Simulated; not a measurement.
# Au(110) / 3 × (3 Pd(110), 3 Au(110)) / Au(110): do interface resistances add?, part 2 of 2

Aim: resistance against the number of bilayers, first Au(110) / 3 × (3 Pd(110), 3 Au(110)) / Au(110).

unnamed code; plane-wave DFT, PBE, PAW files; ballistic transport by layer matching (Landauer), zero bias; PAW set soft_1 (the session's first sound run).

So far. Step 2 (With 3 films): The lead's potential steps by 3.5 meV from period to period, small in itself. The program estimates the junction's conductance to 6.1 % from the k-mesh, 1 % from the leads' distance from neutral and 1.7 % from their steps.

**3. With 4 films, bilayers 4**

The stack now holds 4 films; the k-mesh follows the cell, and the energies span -0.27 to 0.27 eV.

System of this step: Au(110) / 4 × (3 Pd(110), 3 Au(110)) / Au(110). The cell holds 34 atoms: 22 Au and 12 Pd. Its edges and angles: a = 2.884 Å, b = 4.078 Å, c = 46.734 Å, α = 90.0°, β = 90.0°, γ = 90.0°. It derives from Au and Pd. Regions: lead, 13 atoms (13 Au); films, 21 atoms (12 Pd and 9 Au). The structure is stacked along c, and the current runs across the ab planes.

Contents of input.yaml:

```yaml
crystal:
  lattice:
    - [2.8837582304, 0.0, 0.0]
    - [0.0, 4.07825, 0.0]
    - [0.0, 0.0, 46.734440583]
  atoms:
    - { symbol: Au, position: [0.0, 0.0, 0.0154263012] }
    - { symbol: Au, position: [0.5, 0.5, 0.0462789036] }
    - { symbol: Au, position: [0.0, 0.0, 0.0771315061] }
    - { symbol: Au, position: [0.5, 0.5, 0.1079841085] }
    - { symbol: Au, position: [0.0, 0.0, 0.1388367109] }
    - { symbol: Au, position: [0.5, 0.5, 0.1696893134] }
    - { symbol: Pd, position: [0.0, 0.0, 0.198500729] }
    - { symbol: Pd, position: [0.5, 0.5, 0.2252709579] }
    - { symbol: Pd, position: [0.0, 0.0, 0.2520411868] }
    - { symbol: Au, position: [0.5, 0.5, 0.2808526024] }
    - { symbol: Au, position: [0.0, 0.0, 0.3117052049] }
    - { symbol: Au, position: [0.5, 0.5, 0.3425578073] }
    - { symbol: Pd, position: [0.0, 0.0, 0.3713692229] }
    - { symbol: Pd, position: [0.5, 0.5, 0.3981394518] }
    - { symbol: Pd, position: [0.0, 0.0, 0.4249096807] }
    - { symbol: Au, position: [0.5, 0.5, 0.4537210964] }
    - { symbol: Au, position: [0.0, 0.0, 0.4845736988] }
    - { symbol: Au, position: [0.5, 0.5, 0.5154263012] }
    - { symbol: Pd, position: [0.0, 0.0, 0.5442377169] }
    - { symbol: Pd, position: [0.5, 0.5, 0.5710079457] }
    - { symbol: Pd, position: [0.0, 0.0, 0.5977781746] }
    - { symbol: Au, position: [0.5, 0.5, 0.6265895903] }
    - { symbol: Au, position: [0.0, 0.0, 0.6574421927] }
    - { symbol: Au, position: [0.5, 0.5, 0.6882947951] }
    - { symbol: Pd, position: [0.0, 0.0, 0.7171062108] }
    - { symbol: Pd, position: [0.5, 0.5, 0.7438764397] }
    - { symbol: Pd, position: [0.0, 0.0, 0.7706466685] }
    - { symbol: Au, position: [0.5, 0.5, 0.7994580842] }
    - { symbol: Au, position: [0.0, 0.0, 0.8303106866] }
    - { symbol: Au, position: [0.5, 0.5, 0.8611632891] }
    - { symbol: Au, position: [0.0, 0.0, 0.8920158915] }
    - { symbol: Au, position: [0.5, 0.5, 0.9228684939] }
    - { symbol: Au, position: [0.0, 0.0, 0.9537210964] }
    - { symbol: Au, position: [0.5, 0.5, 0.9845736988] }
kpoints:
  mp_grid: { grid: [13, 9, 1] }
hamiltonian:
  xc: pbe
  pseudopotentials: { kind: paw, paw: { folder: soft_1 } }
scf:
  occupations: { method: fermi_dirac, width: 0.1 }
output:
  transmission:
    leads: [[0, 1]]
    kmesh: [26, 18]
    e_range: [-0.27, 0.27]
    de: 0.036
  write_potential: true
  write_density: true
  volumetric_format: npy
```

Launch:

```sh
$ dft run input.yaml --threads 4 --pin off --max-ram 8192MiB --backend cpu --events-out ev --progress --plain --runs-dir out
```

Numbers of over 12 decimals in the logs are rounded to 6 here.

Log:

```text
[...]
Crystal: 34 atoms, lattice volume = 549.629 Å³
Basis set: ecut = 420 eV, 10781 PW (Γ)
Bands: 381, of which v1, the nominal top of the filled ones, is band 317 counted from 1 (316 counted from 0)
Symmetry: 8 space group operations
[...]
k-points: 35 of 117
[...]
--- Transmission ---
  basis      : 101 plane waves across, 78 finite elements along
  points     : 140, standing for a mesh of 26 x 18
[...]
filled         : 10.9 meV under the level at which it is neutral
    channels       : 1.395299e0 a spin
[...]
slowest decay  : 0.1112 /Å at (0.0769, 0.5000)
  junction   : crystal 0 to crystal 0, -0.70 to 44.59 Å
    transmission   : 8.822254e-1 a spin
[...]
resistance     : 6.6947e-4 Ω µm² beyond half of each lead's own
[key lines of the parts left out:]
SCF converged after 15 iterations
Free energy (F): -373001.350410 eV
Fermi energy:    20.248976 eV
```

It took 9.5 min on 4 threads of AMD EPYC 7B13 (Zen 3), shared host; peak memory 6.7 GiB; 35 min of CPU time.

Numbers from this step:

- free energy: -373001.3504 eV
- energy at zero smearing: -373001.0006 eV
- Fermi energy: 20.25 eV
- step of the lead's potential: 3.4 meV
- conductance of the junction: 5.68e14 S/m²
- junction conductance per cell: 0.8626 G₀
- estimated errors of the junction's conductance: 0.2, 0, 7, 2, 1.2 % (energy step, band edges, k-mesh, leads' steps, distance from neutral)
- area resistance that the stack adds (contact term taken off, spin by spin): 0.6695 fΩ m²

Per spin. Table of transmission, zone mean by energy, zero at the Fermi level:

```csv
energy (eV),"transmission, zone mean"
-0.270,0.759
-0.234,0.767
-0.198,0.777
-0.162,0.781
-0.126,0.782
-0.090,0.794
-0.054,0.808
-0.018,0.836
0.018,0.882
0.054,0.914
0.090,0.935
0.126,0.965
0.162,0.990
0.198,1.02
0.234,1.02
0.270,1.02
```

The conductance of the junction is 5.7e14 S/m², 2.3 % under the 5.8e14 S/m² of the last finished run, within the error estimates, leads' steps apart, of 6.1 and 7 %.

**4. With 5 films, bilayers 5**

The stack now holds 5 films; the k-mesh follows the cell, and the energies span -0.27 to 0.27 eV.

System of this step: Au(110) / 5 × (3 Pd(110), 3 Au(110)) / Au(110). The cell holds 40 atoms: 25 Au and 15 Pd. Cell: a = 2.884 Å, b = 4.078 Å, c = 54.813 Å, α = 90.0°, β = 90.0°, γ = 90.0°. It derives from Au and Pd. Regions: lead, 13 atoms (13 Au); films, 27 atoms (15 Pd and 12 Au). The structure is stacked along c, and the current runs across the ab planes.

Contents of input.yaml:

```yaml
crystal:
  lattice:
    - [2.8837582304, 0.0, 0.0]
    - [0.0, 4.07825, 0.0]
    - [0.0, 0.0, 54.8133529408]
  atoms:
    - { symbol: Au, position: [0.0, 0.0, 0.0131526265] }
    - { symbol: Au, position: [0.5, 0.5, 0.0394578795] }
    - { symbol: Au, position: [0.0, 0.0, 0.0657631324] }
    - { symbol: Au, position: [0.5, 0.5, 0.0920683854] }
    - { symbol: Au, position: [0.0, 0.0, 0.1183736384] }
    - { symbol: Au, position: [0.5, 0.5, 0.1446788913] }
    - { symbol: Pd, position: [0.0, 0.0, 0.169243807] }
    - { symbol: Pd, position: [0.5, 0.5, 0.1920683854] }
    - { symbol: Pd, position: [0.0, 0.0, 0.2148929638] }
    - { symbol: Au, position: [0.5, 0.5, 0.2394578795] }
    - { symbol: Au, position: [0.0, 0.0, 0.2657631324] }
    - { symbol: Au, position: [0.5, 0.5, 0.2920683854] }
    - { symbol: Pd, position: [0.0, 0.0, 0.3166333011] }
    - { symbol: Pd, position: [0.5, 0.5, 0.3394578795] }
    - { symbol: Pd, position: [0.0, 0.0, 0.3622824578] }
    - { symbol: Au, position: [0.5, 0.5, 0.3868473735] }
    - { symbol: Au, position: [0.0, 0.0, 0.4131526265] }
    - { symbol: Au, position: [0.5, 0.5, 0.4394578795] }
    - { symbol: Pd, position: [0.0, 0.0, 0.4640227951] }
    - { symbol: Pd, position: [0.5, 0.5, 0.4868473735] }
    - { symbol: Pd, position: [0.0, 0.0, 0.5096719519] }
    - { symbol: Au, position: [0.5, 0.5, 0.5342368676] }
    - { symbol: Au, position: [0.0, 0.0, 0.5605421205] }
    - { symbol: Au, position: [0.5, 0.5, 0.5868473735] }
    - { symbol: Pd, position: [0.0, 0.0, 0.6114122892] }
    - { symbol: Pd, position: [0.5, 0.5, 0.6342368676] }
    - { symbol: Pd, position: [0.0, 0.0, 0.657061446] }
    - { symbol: Au, position: [0.5, 0.5, 0.6816263616] }
    - { symbol: Au, position: [0.0, 0.0, 0.7079316146] }
    - { symbol: Au, position: [0.5, 0.5, 0.7342368676] }
    - { symbol: Pd, position: [0.0, 0.0, 0.7588017833] }
    - { symbol: Pd, position: [0.5, 0.5, 0.7816263616] }
    - { symbol: Pd, position: [0.0, 0.0, 0.80445094] }
    - { symbol: Au, position: [0.5, 0.5, 0.8290158557] }
    - { symbol: Au, position: [0.0, 0.0, 0.8553211087] }
    - { symbol: Au, position: [0.5, 0.5, 0.8816263616] }
    - { symbol: Au, position: [0.0, 0.0, 0.9079316146] }
    - { symbol: Au, position: [0.5, 0.5, 0.9342368676] }
    - { symbol: Au, position: [0.0, 0.0, 0.9605421205] }
    - { symbol: Au, position: [0.5, 0.5, 0.9868473735] }
kpoints:
  mp_grid: { grid: [13, 9, 1] }
hamiltonian:
  xc: pbe
  pseudopotentials: { kind: paw, paw: { folder: soft_1 } }
scf:
  occupations: { method: fermi_dirac, width: 0.1 }
output:
  transmission:
    leads: [[0, 1]]
    kmesh: [26, 18]
    e_range: [-0.27, 0.27]
    de: 0.036
  write_potential: true
  write_density: true
  volumetric_format: npy
```

Log:

```text
[...]
Crystal: 40 atoms, lattice volume = 644.643 Å³
Basis set: ecut = 420 eV, 12619 PW (Γ)
Bands: 447, of which v1, the nominal top of the filled ones, is band 373 counted from 1 (372 counted from 0)
Symmetry: 8 space group operations
[...]
k-points: 35 of 117
[...]
--- Transmission ---
  basis      : 101 plane waves across, 92 finite elements along
  points     : 140, standing for a mesh of 26 x 18
[...]
filled         : 0.5 meV under the level at which it is neutral
    channels       : 1.386752e0 a spin
[...]
slowest decay  : 0.0227 /Å at (0.0769, 0.4444)
  junction   : crystal 0 to crystal 0, -0.70 to 52.67 Å
    transmission   : 8.763935e-1 a spin
[...]
resistance     : 6.7825e-4 Ω µm² beyond half of each lead's own
[key lines of the parts left out:]
SCF converged after 15 iterations
Free energy (F): -433373.718138 eV
Fermi energy:    20.223924 eV
```

It took 13 min on 4 threads; peak memory 6.6 GiB; 48 min of CPU time.

This step gave:

```yaml
free_energy: -433373.7181 eV
energy_at_zero_smearing: -433373.2998 eV
fermi_energy: 20.22 eV
step_of_the_lead_s_potential: 3.3 meV
conductance_of_the_junction: 5.65e14 S/m²
junction_conductance_per_cell: 0.8582 G₀
estimated_errors_of_the_junction_s_conductance: 0.1, 0.2, 7.3, 2.1, 0 % (energy step, band edges, k-mesh, leads' steps, distance from neutral)
area_resistance_that_the_stack_adds_contact_term_taken_off_spin_by_spin: 0.6783 fΩ m²
```

Per spin. Transmission, zone mean against energy, zero at the Fermi level:

```csv
energy (eV),"transmission, zone mean"
-0.270,0.759
-0.234,0.756
-0.198,0.778
-0.162,0.758
-0.126,0.767
-0.090,0.791
-0.054,0.805
-0.018,0.847
0.018,0.876
0.054,0.892
0.090,0.926
0.126,0.966
0.162,0.994
0.198,0.993
0.234,1.01
0.270,1.00
```

The conductance of the junction is 5.7e14 S/m², 0.51 % under the 5.7e14 S/m² of the last finished run, within the error estimates, leads' steps apart, of 7 and 7.3 %.

**5. The ladder**

Times are for 4 threads of AMD EPYC 7B13 (Zen 3), shared host. The series side by side:

```
no.  bilayers  area resistance that the stack adds (contact term taken off, spin by spin) (fΩ m²)  conductance of the junction (S/m²)     time  memory (GiB)
  1         3                                                                              0.6291                             5.82e14   13 min           4.7
  2         4                                                                              0.6695                             5.68e14  9.5 min           6.7
  3         5                                                                              0.6783                             5.65e14   13 min           6.6
```

**6. With 4 films**

A repeat with a changed input, to see how far the result depends on it.

This step: plane-wave DFT, LDA, PAW files; ballistic transport by layer matching (Landauer), zero bias; changed: hamiltonian.xc = "lda"; PAW set soft_1.

System of this step: Au(110) / 4 × (3 Pd(110), 3 Au(110)) / Au(110). The cell holds 34 atoms: 22 Au and 12 Pd. Its edges and angles: a = 2.884 Å, b = 4.078 Å, c = 46.734 Å, α = 90.0°, β = 90.0°, γ = 90.0°. It derives from Au and Pd. Regions: lead, 13 atoms (13 Au); films, 21 atoms (12 Pd and 9 Au). The structure is stacked along c, and the current runs across the ab planes.

Contents of input.yaml:

```yaml
crystal:
  lattice:
    - [2.8837582304, 0.0, 0.0]
    - [0.0, 4.07825, 0.0]
    - [0.0, 0.0, 46.734440583]
  atoms:
    - { symbol: Au, position: [0.0, 0.0, 0.0154263012] }
    - { symbol: Au, position: [0.5, 0.5, 0.0462789036] }
    - { symbol: Au, position: [0.0, 0.0, 0.0771315061] }
    - { symbol: Au, position: [0.5, 0.5, 0.1079841085] }
    - { symbol: Au, position: [0.0, 0.0, 0.1388367109] }
    - { symbol: Au, position: [0.5, 0.5, 0.1696893134] }
    - { symbol: Pd, position: [0.0, 0.0, 0.198500729] }
    - { symbol: Pd, position: [0.5, 0.5, 0.2252709579] }
    - { symbol: Pd, position: [0.0, 0.0, 0.2520411868] }
    - { symbol: Au, position: [0.5, 0.5, 0.2808526024] }
    - { symbol: Au, position: [0.0, 0.0, 0.3117052049] }
    - { symbol: Au, position: [0.5, 0.5, 0.3425578073] }
    - { symbol: Pd, position: [0.0, 0.0, 0.3713692229] }
    - { symbol: Pd, position: [0.5, 0.5, 0.3981394518] }
    - { symbol: Pd, position: [0.0, 0.0, 0.4249096807] }
    - { symbol: Au, position: [0.5, 0.5, 0.4537210964] }
    - { symbol: Au, position: [0.0, 0.0, 0.4845736988] }
    - { symbol: Au, position: [0.5, 0.5, 0.5154263012] }
    - { symbol: Pd, position: [0.0, 0.0, 0.5442377169] }
    - { symbol: Pd, position: [0.5, 0.5, 0.5710079457] }
    - { symbol: Pd, position: [0.0, 0.0, 0.5977781746] }
    - { symbol: Au, position: [0.5, 0.5, 0.6265895903] }
    - { symbol: Au, position: [0.0, 0.0, 0.6574421927] }
    - { symbol: Au, position: [0.5, 0.5, 0.6882947951] }
    - { symbol: Pd, position: [0.0, 0.0, 0.7171062108] }
    - { symbol: Pd, position: [0.5, 0.5, 0.7438764397] }
    - { symbol: Pd, position: [0.0, 0.0, 0.7706466685] }
    - { symbol: Au, position: [0.5, 0.5, 0.7994580842] }
    - { symbol: Au, position: [0.0, 0.0, 0.8303106866] }
    - { symbol: Au, position: [0.5, 0.5, 0.8611632891] }
    - { symbol: Au, position: [0.0, 0.0, 0.8920158915] }
    - { symbol: Au, position: [0.5, 0.5, 0.9228684939] }
    - { symbol: Au, position: [0.0, 0.0, 0.9537210964] }
    - { symbol: Au, position: [0.5, 0.5, 0.9845736988] }
kpoints:
  mp_grid: { grid: [13, 9, 1] }
hamiltonian:
  xc: lda
  pseudopotentials: { kind: paw, paw: { folder: soft_1 }, xc_functional: pbe }
scf:
  occupations: { method: fermi_dirac, width: 0.1 }
output:
  transmission:
    leads: [[0, 1]]
    kmesh: [26, 18]
    e_range: [-0.27, 0.27]
    de: 0.036
  write_potential: true
  write_density: true
  volumetric_format: npy
```

Log:

```text
[...]
Crystal: 34 atoms, lattice volume = 549.629 Å³
Basis set: ecut = 420 eV, 10781 PW (Γ)
Bands: 381, of which v1, the nominal top of the filled ones, is band 317 counted from 1 (316 counted from 0)
Symmetry: 8 space group operations
[...]
k-points: 35 of 117
[...]
SCF iter   1: F=—  HF=-365226.629956 eV  |F-HF|=—  |Δ(HF+E_count)|=         —  Δρ=1.20e-1  dr2=2.49e2  ethr=3.10e-3  ⟨swp⟩=4.2  Hψ=39471  notcnv=0  defer=512
[...]
SCF iter  14: F=-365196.479779 eV  HF=-365196.479779 eV  |F-HF|=6.40e-8  |Δ(HF+E_count)|=   1.73e-8  Δρ=1.18e-6  dr2=6.50e-8  ethr=1.58e-11  ⟨swp⟩=10.3  Hψ=53987  notcnv=0
SCF 1 converged in 14 iterations: F = -365196.479779 eV  dr2 = 6.50e-8
[...]
transmission: 1092 of 10920 steps passed
transmission: 2184 of 10920 steps passed
[...]
transmission: 10920 of 10920 steps passed
SCF converged after 14 iterations
Free energy (F): -365196.479779 eV
[...]
Internal energy: -365195.763635 eV  (E = F + TS)
E sigma→0 (E₀):  -365196.121707 eV
Entropy (-TS):   -0.716144 eV (-21.063 meV/atom)
Fermi energy:    19.853859 eV
[...]
--- Band table (eV; the first three rows and the last of 35) ---
  k-point 0: bands = [... 313 lower, 19.4290, 19.4358, 19.5399, 19.5399, 19.9077, 19.9112, 19.9165, 19.9212, ... 60 higher]
  k-point 1: bands = [... 313 lower, 19.4366, 19.4636, 19.5050, 19.5075, 19.8257, 19.8317, 19.8389, 19.8443, ... 60 higher]
  k-point 2: bands = [... 313 lower, 19.3979, 19.5319, 19.5323, 19.5366, 19.5418, 19.6250, 19.6298, 19.6424, ... 60 higher]
  k-point 34: bands = [... 313 lower, 20.5865, 21.1658, 21.2032, 21.3648, 21.4581, 22.0456, 22.1326, 22.1646, ... 60 higher]
--- Transmission ---
  basis      : 101 plane waves across, 78 finite elements along
  points     : 140, standing for a mesh of 26 x 18
[...]
filled         : 12.0 meV under the level at which it is neutral
    channels       : 1.399573e0 a spin
[...]
slowest decay  : 0.1120 /Å at (0.0769, 0.5000)
  junction   : crystal 0 to crystal 0, -0.70 to 44.59 Å
    transmission   : 8.810472e-1 a spin
[...]
resistance     : 6.7879e-4 Ω µm² beyond half of each lead's own
```

It took 9.2 min on 4 threads; peak memory 6.7 GiB.

Numbers from this step:

```
free energy                                                                : -365196.4798 eV
energy at zero smearing                                                    : -365196.1217 eV
Fermi energy                                                               : 19.85 eV
step of the lead's potential                                               : 3.4 meV
ballistic conductance of the lead                                          : 9.18e14 S/m²
estimated errors of the lead's conductance                                 : 0, 4.8, 0 % (band edges, k-mesh, distance from neutral)
lead conductance per cell                                                  : 1.394 G₀
conductance of the junction                                                : 5.66e14 S/m²
junction conductance per cell                                              : 0.8585 G₀
estimated errors of the junction's conductance                             : 0.4, 0, 7, 2.1, 1.3 % (energy step, band edges, k-mesh, leads' steps, distance from neutral)
area resistance that the stack adds (contact term taken off, spin by spin) : 0.6788 fΩ m²
```

Per spin. Transmission, zone mean against energy, zero at the Fermi level:

```csv
energy (eV),"transmission, zone mean"
-0.270,0.780
-0.234,0.783
-0.198,0.785
-0.162,0.778
-0.126,0.785
-0.090,0.800
-0.054,0.800
-0.018,0.842
0.018,0.881
0.054,0.910
0.090,0.930
0.126,0.965
0.162,0.985
0.198,1.02
0.234,1.02
0.270,1.03
```

With the changed settings the conductance of the junction moves by -0.47 % from the earlier run's 5.7e14 S/m².

**7. Results**

```
area resistance, 3 films : 0.629 fΩ m²
area resistance, 4 films : 0.669 fΩ m²
area resistance, 5 films : 0.678 fΩ m²
```

The stack adds 0.63 fΩ m² with 3 films and 0.68 fΩ m² with 5. From 4 films on no step exceeds the two runs' error estimates together, so further interfaces add little that these runs resolve. Atoms sit on ideal sites and aren't relaxed. Spin-orbit coupling is left out, which matters for Au. Pd(110) is stretched by 4.8 % in plane to fit Au(110), at its own atomic volume.

[Logs are printed without paths, hosts, clocks, repeated set-up lines and the standing remarks that a program may print on its own settings, such as how far it seeks lower states.]

[Hosts, paths, dates, database ids (printed as entryN), source tags and the programs' standing remarks are cut or masked in the printed files.]
